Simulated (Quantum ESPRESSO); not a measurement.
# Collinear magnetic orders of ZrFe2 with Quantum ESPRESSO

Aim: find out which collinear order of ZrFe2 costs least.

Calculated with Quantum ESPRESSO 7.5; LDA; plane waves with GBRV 1.5 LDA potentials, no spin-orbit coupling.

## (1) Set-up

It takes space group Fd-3m (No. 227, cubic). Conventional cell: a = 7.087 Å, b = 7.087 Å, c = 7.087 Å, α = 90.00°, β = 90.00°, γ = 90.00°. Nearest to Zr lie 12 Fe at 2.94 Å and 4 Zr at 3.07 Å. Nearest to Fe lie 6 Fe at 2.51 Å and 6 Zr at 2.94 Å. Farther neighbours are not listed.

As a file:

```cif
data_structure
_symmetry_space_group_name_H-M 'P 1'
_symmetry_Int_Tables_number 1
_cell_length_a 5.0113
_cell_length_b 5.0113
_cell_length_c 5.0113
_cell_angle_alpha 60.000
_cell_angle_beta 60.000
_cell_angle_gamma 60.000
_cell_volume 88.99
loop_
_atom_site_label
_atom_site_type_symbol
_atom_site_fract_x
_atom_site_fract_y
_atom_site_fract_z
_atom_site_occupancy
Zr1 Zr 0.00000 0.00000 0.00000 1
Zr2 Zr 0.25000 0.25000 0.25000 1
Fe3 Fe 0.62500 0.62500 0.62500 1
Fe4 Fe 0.12500 0.62500 0.62500 1
Fe5 Fe 0.62500 0.62500 0.12500 1
Fe6 Fe 0.62500 0.12500 0.62500 1
```

The cell comes from the Crystallography Open Database.

## (2) Run 1 (ferro ++++)

The signs are those of the starting moments on the seeded atoms, the atoms that are given a moment.

File pw.in:

```
&CONTROL
  calculation = 'scf'
  prefix = 'pwscf'
  outdir = './tmp'
  pseudo_dir = './pseudo'
  disk_io = 'nowf'
/
&SYSTEM
  ibrav = 0
  celldm(1) = 8
  nat = 6
  ntyp = 2
  ecutwfc = 40
  ecutrho = 280
  nbnd = 62
  occupations = 'smearing'
  smearing = 'fd'
  degauss = 0.00734986
  nspin = 2
  starting_magnetization(1) = 0
  starting_magnetization(2) = 0.175
/
&ELECTRONS
  conv_thr = 1.2d-08
  electron_maxstep = 150
  mixing_beta = 0.3
/
ATOMIC_SPECIES
Zr     91.2240 zr_lda_v1.uspp.F.UPF
Fe     55.8450 fe_lda_v1.5.uspp.F.UPF
CELL_PARAMETERS alat
   0.0000000000000    0.8370305653264    0.8370305653264
   0.8370305653264    0.0000000000000    0.8370305653264
   0.8370305653264    0.8370305653264    0.0000000000000
ATOMIC_POSITIONS crystal
Zr      0.0000000000    0.0000000000    0.0000000000
Zr      0.2500000000    0.2500000000    0.2500000000
Fe      0.6250000000    0.6250000000    0.6250000000
Fe      0.1250000000    0.6250000000    0.6250000000
Fe      0.6250000000    0.6250000000    0.1250000000
Fe      0.6250000000    0.1250000000    0.6250000000
K_POINTS automatic
6 6 6 0 0 0
```

On the command line:

```sh
OMP_NUM_THREADS=1 mpirun -n 4 pw.x -nk 4 -in pw.in > pw.out
```

Output:

```text
Program PWSCF v.7.5 starts

     Message from routine setup:
     using ibrav=0 with symmetry is DISCOURAGED, use correct ibrav instead

     K-points division:     npool     =       4
     Subspace diagonalization in iterative solution of the eigenvalue problem:

     G-vector sticks info
     --------------------
     sticks:   dense  smooth     PW     G-vecs:    dense   smooth      PW
     Sum        1735     979    301                47591    20395    3383

     Using Slab Decomposition

     bravais-lattice index     =            0
     lattice parameter (alat)  =       8.0000  a.u.
     unit-cell volume          =     600.5151 (a.u.)^3
     number of atoms/cell      =            6
     number of atomic types    =            2
     number of electrons       =        88.00
     number of Kohn-Sham states=           62
     kinetic-energy cutoff     =      40.0000  Ry
     charge density cutoff     =     280.0000  Ry
     scf convergence threshold =      1.2E-08
     mixing beta               =       0.3000
     number of iterations used =            8  plain     mixing
     Exchange-correlation=  SLA  PZ   NOGX NOGC
                           (   1   1   0   0   0   0   0)

     celldm(1)=   8.000000  celldm(2)=   0.000000  celldm(3)=   0.000000
     celldm(4)=   0.000000  celldm(5)=   0.000000  celldm(6)=   0.000000

     crystal axes: (cart. coord. in units of alat)
               a(1) = (   0.000000   0.837031   0.837031 )
               a(2) = (   0.837031   0.000000   0.837031 )
               a(3) = (   0.837031   0.837031   0.000000 )

     reciprocal axes: (cart. coord. in units 2 pi/alat)
               b(1) = ( -0.597350  0.597350  0.597350 )
               b(2) = (  0.597350 -0.597350  0.597350 )
               b(3) = (  0.597350  0.597350 -0.597350 )

     PseudoPot. # 1 for Zr read from file:
     zr_lda_v1.uspp.F.UPF
     Pseudo is Ultrasoft + core correction, Zval = 12.0
     Generated by new atomic code, or converted to UPF format
     Using radial grid of  887 points,  6 beta functions with:
                l(1) =   0
                l(2) =   0
                l(3) =   1
                l(4) =   1
                l(5) =   2
                l(6) =   2
     Q(r) pseudized with  6 coefficients,  rinner =    1.200   1.200   1.200
                                                       1.200   1.200

     PseudoPot. # 2 for Fe read from file:
     fe_lda_v1.5.uspp.F.UPF
     Pseudo is Ultrasoft + core correction, Zval = 16.0
     Generated by new atomic code, or converted to UPF format
     Using radial grid of  861 points,  6 beta functions with:
                l(1) =   0
                l(2) =   0
                l(3) =   1
                l(4) =   1
                l(5) =   2
                l(6) =   2
     Q(r) pseudized with  8 coefficients,  rinner =    1.000   1.000   1.000
                                                       1.000   1.000

     atomic species   valence    mass     pseudopotential
     Zr               12.00    91.22400     Zr( 1.00)
     Fe               16.00    55.84500     Fe( 1.00)

     Starting magnetic structure
     atomic species   magnetization
     Zr              0.000
     Fe              0.175

     48 Sym. Ops., with inversion, found (24 have fractional translation)

   Cartesian axes

     site n.     atom                  positions (alat units)
         1        Zr     tau(   1) = (   0.0000000   0.0000000   0.0000000  )
         2        Zr     tau(   2) = (   0.4185153   0.4185153   0.4185153  )
         3        Fe     tau(   3) = (   1.0462882   1.0462882   1.0462882  )
         4        Fe     tau(   4) = (   1.0462882   0.6277729   0.6277729  )
         5        Fe     tau(   5) = (   0.6277729   0.6277729   1.0462882  )
         6        Fe     tau(   6) = (   0.6277729   1.0462882   0.6277729  )

     number of k points=    16  Fermi-Dirac smearing, width (Ry)=  0.0073
                       cart. coord. in units 2pi/alat
        k(    1) = (   0.0000000   0.0000000   0.0000000), wk =   0.0046296
        k(    2) = (   0.0995583   0.0995583  -0.0995583), wk =   0.0370370
        k(    3) = (   0.1991166   0.1991166  -0.1991166), wk =   0.0370370
        k(    4) = (  -0.2986749  -0.2986749   0.2986749), wk =   0.0185185
        k(    5) = (   0.1991166  -0.0000000   0.0000000), wk =   0.0277778
        [... 11 further k-points ...]

     Dense  grid:    47591 G-vectors     FFT dimensions: (  60,  60,  60)

     Smooth grid:    20395 G-vectors     FFT dimensions: (  40,  40,  40)

     Check: negative core charge=   -0.000042
     Generating pointlists ...
     new r_m :   0.2863 (alat units)  2.2903 (a.u.) for type    1
     new r_m :   0.2441 (alat units)  1.9532 (a.u.) for type    2

     Initial potential from superposition of free atoms

     starting charge      83.9964, renormalised to      88.0000

     negative rho (up, down):  6.251E-02 6.258E-02
     Starting wfcs are   78 randomized atomic wfcs

     Self-consistent Calculation

     iteration #  1     ecut=    40.00 Ry     beta= 0.30
     Davidson diagonalization with overlap
     ethr =  1.00E-02,  avg # of iterations =  2.1

     negative rho (up, down):  6.143E-02 6.149E-02

     total energy              =   -1199.24042016 Ry
     estimated scf accuracy    <       4.34043384 Ry

     total magnetization       =     7.03 Bohr mag/cell
     absolute magnetization    =     8.24 Bohr mag/cell

     iteration #  2     ecut=    40.00 Ry     beta= 0.30
     Davidson diagonalization with overlap
     ethr =  4.93E-03,  avg # of iterations =  2.0

     negative rho (up, down):  6.133E-02 6.138E-02

     total energy              =   -1199.26813986 Ry
     estimated scf accuracy    <       5.21045195 Ry

     total magnetization       =     5.73 Bohr mag/cell
     absolute magnetization    =     7.11 Bohr mag/cell

     iteration #  3     ecut=    40.00 Ry     beta= 0.30
     Davidson diagonalization with overlap
     ethr =  4.93E-03,  avg # of iterations =  1.2

     negative rho (up, down):  6.115E-02 6.109E-02

     total energy              =   -1199.80351388 Ry
     estimated scf accuracy    <       1.21840983 Ry

     total magnetization       =     7.09 Bohr mag/cell
     absolute magnetization    =     8.74 Bohr mag/cell

     [... further iterations left out ...]

     iteration # 11     ecut=    40.00 Ry     beta= 0.30
     Davidson diagonalization with overlap
     ethr =  3.86E-08,  avg # of iterations =  1.6

     negative rho (up, down):  6.149E-02 6.085E-02

     total energy              =   -1199.94550310 Ry
     estimated scf accuracy    <       0.00001655 Ry

     total magnetization       =     6.14 Bohr mag/cell
     absolute magnetization    =     8.53 Bohr mag/cell

     iteration # 12     ecut=    40.00 Ry     beta= 0.30
     Davidson diagonalization with overlap
     ethr =  1.88E-08,  avg # of iterations =  1.7

     negative rho (up, down):  6.150E-02 6.086E-02

     total energy              =   -1199.94550556 Ry
     estimated scf accuracy    <       0.00000562 Ry

     total magnetization       =     6.14 Bohr mag/cell
     absolute magnetization    =     8.53 Bohr mag/cell

     iteration # 13     ecut=    40.00 Ry     beta= 0.30
     Davidson diagonalization with overlap
     ethr =  6.38E-09,  avg # of iterations =  1.1

     negative rho (up, down):  6.149E-02 6.086E-02

     total energy              =   -1199.94550607 Ry
     estimated scf accuracy    <       0.00000055 Ry

     total magnetization       =     6.13 Bohr mag/cell
     absolute magnetization    =     8.52 Bohr mag/cell

     iteration # 14     ecut=    40.00 Ry     beta= 0.30
     Davidson diagonalization with overlap
     ethr =  6.30E-10,  avg # of iterations =  2.0

     negative rho (up, down):  6.149E-02 6.086E-02

     Magnetic moment per site  (integrated on atomic sphere of radius R)
     atom   1 (R=0.286)  charge=  9.7854  magn= -0.3423
     atom   2 (R=0.286)  charge=  9.7854  magn= -0.3423
     atom   3 (R=0.244)  charge= 14.4911  magn=  1.8150
     atom   4 (R=0.244)  charge= 14.4911  magn=  1.8150
     atom   5 (R=0.244)  charge= 14.4911  magn=  1.8150
     atom   6 (R=0.244)  charge= 14.4911  magn=  1.8150

     End of self-consistent calculation

     [... lines left out ...]
     the Fermi energy is    16.3957 ev

!    total energy              =   -1199.94550616 Ry
     estimated scf accuracy    <          2.8E-09 Ry
     smearing contrib. (-TS)   =      -0.01288414 Ry
     internal energy E=F+TS    =   -1199.93262202 Ry

     The total energy is F=E-TS. E is the sum of the following terms:
     one-electron contribution =    -606.78053078 Ry
     hartree contribution      =     348.56329689 Ry
     xc contribution           =    -150.41650252 Ry
     ewald contribution        =    -791.29888562 Ry

     total magnetization       =     6.13 Bohr mag/cell
     absolute magnetization    =     8.52 Bohr mag/cell

     convergence has been achieved in  14 iterations

=------------------------------------------------------------------------------=
   JOB DONE.
=------------------------------------------------------------------------------=
```

Wall time 38 s (4 MPI ranks of Arm Neoverse V1, shared host); peak memory 0.6 GiB.

Spin moment in the atom's sphere by atom:

| atom | spin moment in the atom's sphere (μB) |
| --- | --- |
| Zr1 | -0.34 |
| Zr2 | -0.34 |
| Fe3 | 1.81 |
| Fe4 | 1.81 |
| Fe5 | 1.81 |
| Fe6 | 1.81 |

This step gave:

```
smearing term TS       : 0.1753 eV
magnetization          : 6.134 μB
absolute magnetization : 8.516 μB
final state            : ferrimagnetic
```

## (3) Start 2: antiferro ++−−

File pw.in:

```
&CONTROL
  calculation = 'scf'
  prefix = 'pwscf'
  outdir = './tmp'
  pseudo_dir = './pseudo'
  disk_io = 'nowf'
/
&SYSTEM
  ibrav = 0
  celldm(1) = 8
  nat = 6
  ntyp = 3
  ecutwfc = 40
  ecutrho = 280
  nbnd = 56
  occupations = 'smearing'
  smearing = 'fd'
  degauss = 0.00734986
  nspin = 2
  starting_magnetization(1) = 0
  starting_magnetization(2) = 0.175
  starting_magnetization(3) = -0.175
/
&ELECTRONS
  conv_thr = 1.2d-08
  electron_maxstep = 150
  mixing_beta = 0.3
/
ATOMIC_SPECIES
Zr     91.2240 zr_lda_v1.uspp.F.UPF
Fe1    55.8450 fe_lda_v1.5.uspp.F.UPF
Fe2    55.8450 fe_lda_v1.5.uspp.F.UPF
CELL_PARAMETERS alat
   0.0000000000000    0.8370305653264    0.8370305653264
   0.8370305653264    0.0000000000000    0.8370305653264
   0.8370305653264    0.8370305653264    0.0000000000000
ATOMIC_POSITIONS crystal
Zr      0.0000000000    0.0000000000    0.0000000000
Zr      0.2500000000    0.2500000000    0.2500000000
Fe1     0.6250000000    0.6250000000    0.6250000000
Fe1     0.1250000000    0.6250000000    0.6250000000
Fe2     0.6250000000    0.6250000000    0.1250000000
Fe2     0.6250000000    0.1250000000    0.6250000000
K_POINTS automatic
6 6 6 0 0 0
```

Output:

```text
[banner, memory and clock lines left out]
Program PWSCF v.7.5 starts

     Message from routine setup:
     using ibrav=0 with symmetry is DISCOURAGED, use correct ibrav instead

     bravais-lattice index     =            0
     lattice parameter (alat)  =       8.0000  a.u.
     unit-cell volume          =     600.5151 (a.u.)^3
     number of atoms/cell      =            6
     number of atomic types    =            3
     number of electrons       =        88.00
     number of Kohn-Sham states=           56
     kinetic-energy cutoff     =      40.0000  Ry
     charge density cutoff     =     280.0000  Ry
     scf convergence threshold =      1.2E-08
     mixing beta               =       0.3000
     number of iterations used =            8  plain     mixing
     Exchange-correlation=  SLA  PZ   NOGX NOGC
                           (   1   1   0   0   0   0   0)

     celldm(1)=   8.000000  celldm(2)=   0.000000  celldm(3)=   0.000000
     celldm(4)=   0.000000  celldm(5)=   0.000000  celldm(6)=   0.000000

     crystal axes: (cart. coord. in units of alat)
               a(1) = (   0.000000   0.837031   0.837031 )
               a(2) = (   0.837031   0.000000   0.837031 )
               a(3) = (   0.837031   0.837031   0.000000 )

     reciprocal axes: (cart. coord. in units 2 pi/alat)
               b(1) = ( -0.597350  0.597350  0.597350 )
               b(2) = (  0.597350 -0.597350  0.597350 )
               b(3) = (  0.597350  0.597350 -0.597350 )

     PseudoPot. # 1 for Zr read from file:
     zr_lda_v1.uspp.F.UPF
     Pseudo is Ultrasoft + core correction, Zval = 12.0

     PseudoPot. # 2 for Fe read from file:
     fe_lda_v1.5.uspp.F.UPF
     Pseudo is Ultrasoft + core correction, Zval = 16.0

     PseudoPot. # 3 for Fe read from file:
     fe_lda_v1.5.uspp.F.UPF
     Pseudo is Ultrasoft + core correction, Zval = 16.0

     atomic species   valence    mass     pseudopotential
     Zr               12.00    91.22400     Zr( 1.00)
     Fe1              16.00    55.84500     Fe( 1.00)
     Fe2              16.00    55.84500     Fe( 1.00)

     Starting magnetic structure
     atomic species   magnetization
     Zr              0.000
     Fe1             0.175
     Fe2            -0.175

      8 Sym. Ops., with inversion, found ( 4 have fractional translation)

   Cartesian axes

     site n.     atom                  positions (alat units)
         1        Zr     tau(   1) = (   0.0000000   0.0000000   0.0000000  )
         2        Zr     tau(   2) = (   0.4185153   0.4185153   0.4185153  )
         3        Fe1    tau(   3) = (   1.0462882   1.0462882   1.0462882  )
         4        Fe1    tau(   4) = (   1.0462882   0.6277729   0.6277729  )
         5        Fe2    tau(   5) = (   0.6277729   0.6277729   1.0462882  )
         6        Fe2    tau(   6) = (   0.6277729   1.0462882   0.6277729  )

     number of k points=    46  Fermi-Dirac smearing, width (Ry)=  0.0073
                       cart. coord. in units 2pi/alat
        k(    1) = (   0.0000000   0.0000000   0.0000000), wk =   0.0046296
        k(    2) = (   0.0995583   0.0995583  -0.0995583), wk =   0.0185185
        k(    3) = (   0.1991166   0.1991166  -0.1991166), wk =   0.0185185
        k(    4) = (  -0.2986749  -0.2986749   0.2986749), wk =   0.0092593
        k(    5) = (   0.1991166  -0.0000000   0.0000000), wk =   0.0092593
        [... 41 further k-points ...]

     Dense  grid:    47591 G-vectors     FFT dimensions: (  60,  60,  60)

     Smooth grid:    20395 G-vectors     FFT dimensions: (  40,  40,  40)

     Check: negative core charge=   -0.000042
     Generating pointlists ...
     new r_m :   0.2863 (alat units)  2.2903 (a.u.) for type    1
     new r_m :   0.2441 (alat units)  1.9532 (a.u.) for type    2
     new r_m :   0.2441 (alat units)  1.9532 (a.u.) for type    3

     Initial potential from superposition of free atoms

     starting charge      83.9964, renormalised to      88.0000

     negative rho (up, down):  6.255E-02 6.255E-02
     Starting wfcs are   78 randomized atomic wfcs

     Self-consistent Calculation

     iteration #  1     ecut=    40.00 Ry     beta= 0.30
     Davidson diagonalization with overlap
     ethr =  1.00E-02,  avg # of iterations =  2.0

     negative rho (up, down):  6.141E-02 6.141E-02

     total energy              =   -1199.06062711 Ry
     estimated scf accuracy    <       4.65820893 Ry

     total magnetization       =    -0.00 Bohr mag/cell
     absolute magnetization    =     7.41 Bohr mag/cell

     iteration #  2     ecut=    40.00 Ry     beta= 0.30
     Davidson diagonalization with overlap
     ethr =  5.29E-03,  avg # of iterations =  2.4

     negative rho (up, down):  6.128E-02 6.128E-02

     total energy              =   -1199.14185422 Ry
     estimated scf accuracy    <       6.70306949 Ry

     total magnetization       =     0.00 Bohr mag/cell
     absolute magnetization    =     5.67 Bohr mag/cell

     [... further iterations left out ...]

     iteration # 22     ecut=    40.00 Ry     beta= 0.30
     Davidson diagonalization with overlap
     ethr =  1.30E-10,  avg # of iterations =  4.7

     negative rho (up, down):  6.110E-02 6.110E-02

     total energy              =   -1199.91226403 Ry
     estimated scf accuracy    <       0.00000002 Ry

     total magnetization       =     0.01 Bohr mag/cell
     absolute magnetization    =     4.26 Bohr mag/cell

     iteration # 23     ecut=    40.00 Ry     beta= 0.30
     Davidson diagonalization with overlap
     ethr =  2.22E-11,  avg # of iterations =  5.0

     negative rho (up, down):  6.110E-02 6.110E-02

     Magnetic moment per site  (integrated on atomic sphere of radius R)
     atom   1 (R=0.286)  charge=  9.7808  magn= -0.0001
     atom   2 (R=0.286)  charge=  9.7808  magn= -0.0001
     atom   3 (R=0.244)  charge= 14.5006  magn=  0.9986
     atom   4 (R=0.244)  charge= 14.5006  magn=  0.9986
     atom   5 (R=0.244)  charge= 14.5007  magn= -0.9973
     atom   6 (R=0.244)  charge= 14.5007  magn= -0.9973

     End of self-consistent calculation

     [... lines left out ...]
     the Fermi energy is    16.2831 ev

!    total energy              =   -1199.91226428 Ry
     estimated scf accuracy    <          9.6E-09 Ry
     smearing contrib. (-TS)   =      -0.02396232 Ry
     internal energy E=F+TS    =   -1199.88830196 Ry

     The total energy is F=E-TS. E is the sum of the following terms:
     one-electron contribution =    -606.84551643 Ry
     hartree contribution      =     348.45435064 Ry
     xc contribution           =    -150.19825055 Ry
     ewald contribution        =    -791.29888562 Ry

     total magnetization       =     0.00 Bohr mag/cell
     absolute magnetization    =     4.26 Bohr mag/cell

     convergence has been achieved in  23 iterations
```

Run time: 2.6 min. Hardware: 4 MPI ranks; peak memory 0.78 GiB.

Spin moment in the atom's sphere by atom:

| atom | spin moment in the atom's sphere (μB) |
| --- | --- |
| Zr1 | 0.000 |
| Zr2 | 0.000 |
| Fe3 | 0.999 |
| Fe4 | 0.999 |
| Fe5 | -0.997 |
| Fe6 | -0.997 |

Read from the output:

```
smearing term TS       : 0.3260 eV
magnetization          : 0 μB
absolute magnetization : 4.259 μB
final state            : antiferromagnetic
```

[end of part 1 of 2]

[Logs and program files are shortened in this print: banners, set-up blocks, solver, clock and traceback lines can be left out without a mark of their own.]

[Logs are printed without paths, hosts, clocks, repeated set-up lines and the standing remarks that a program may print on its own settings, such as how far it seeks lower states.]

[Hosts, paths, dates, database ids (printed as entryN), source tags and the programs' standing remarks are cut or masked in the printed files.]

[Where a cell is said to come from a database of computed structures, the database is the Materials Project.]
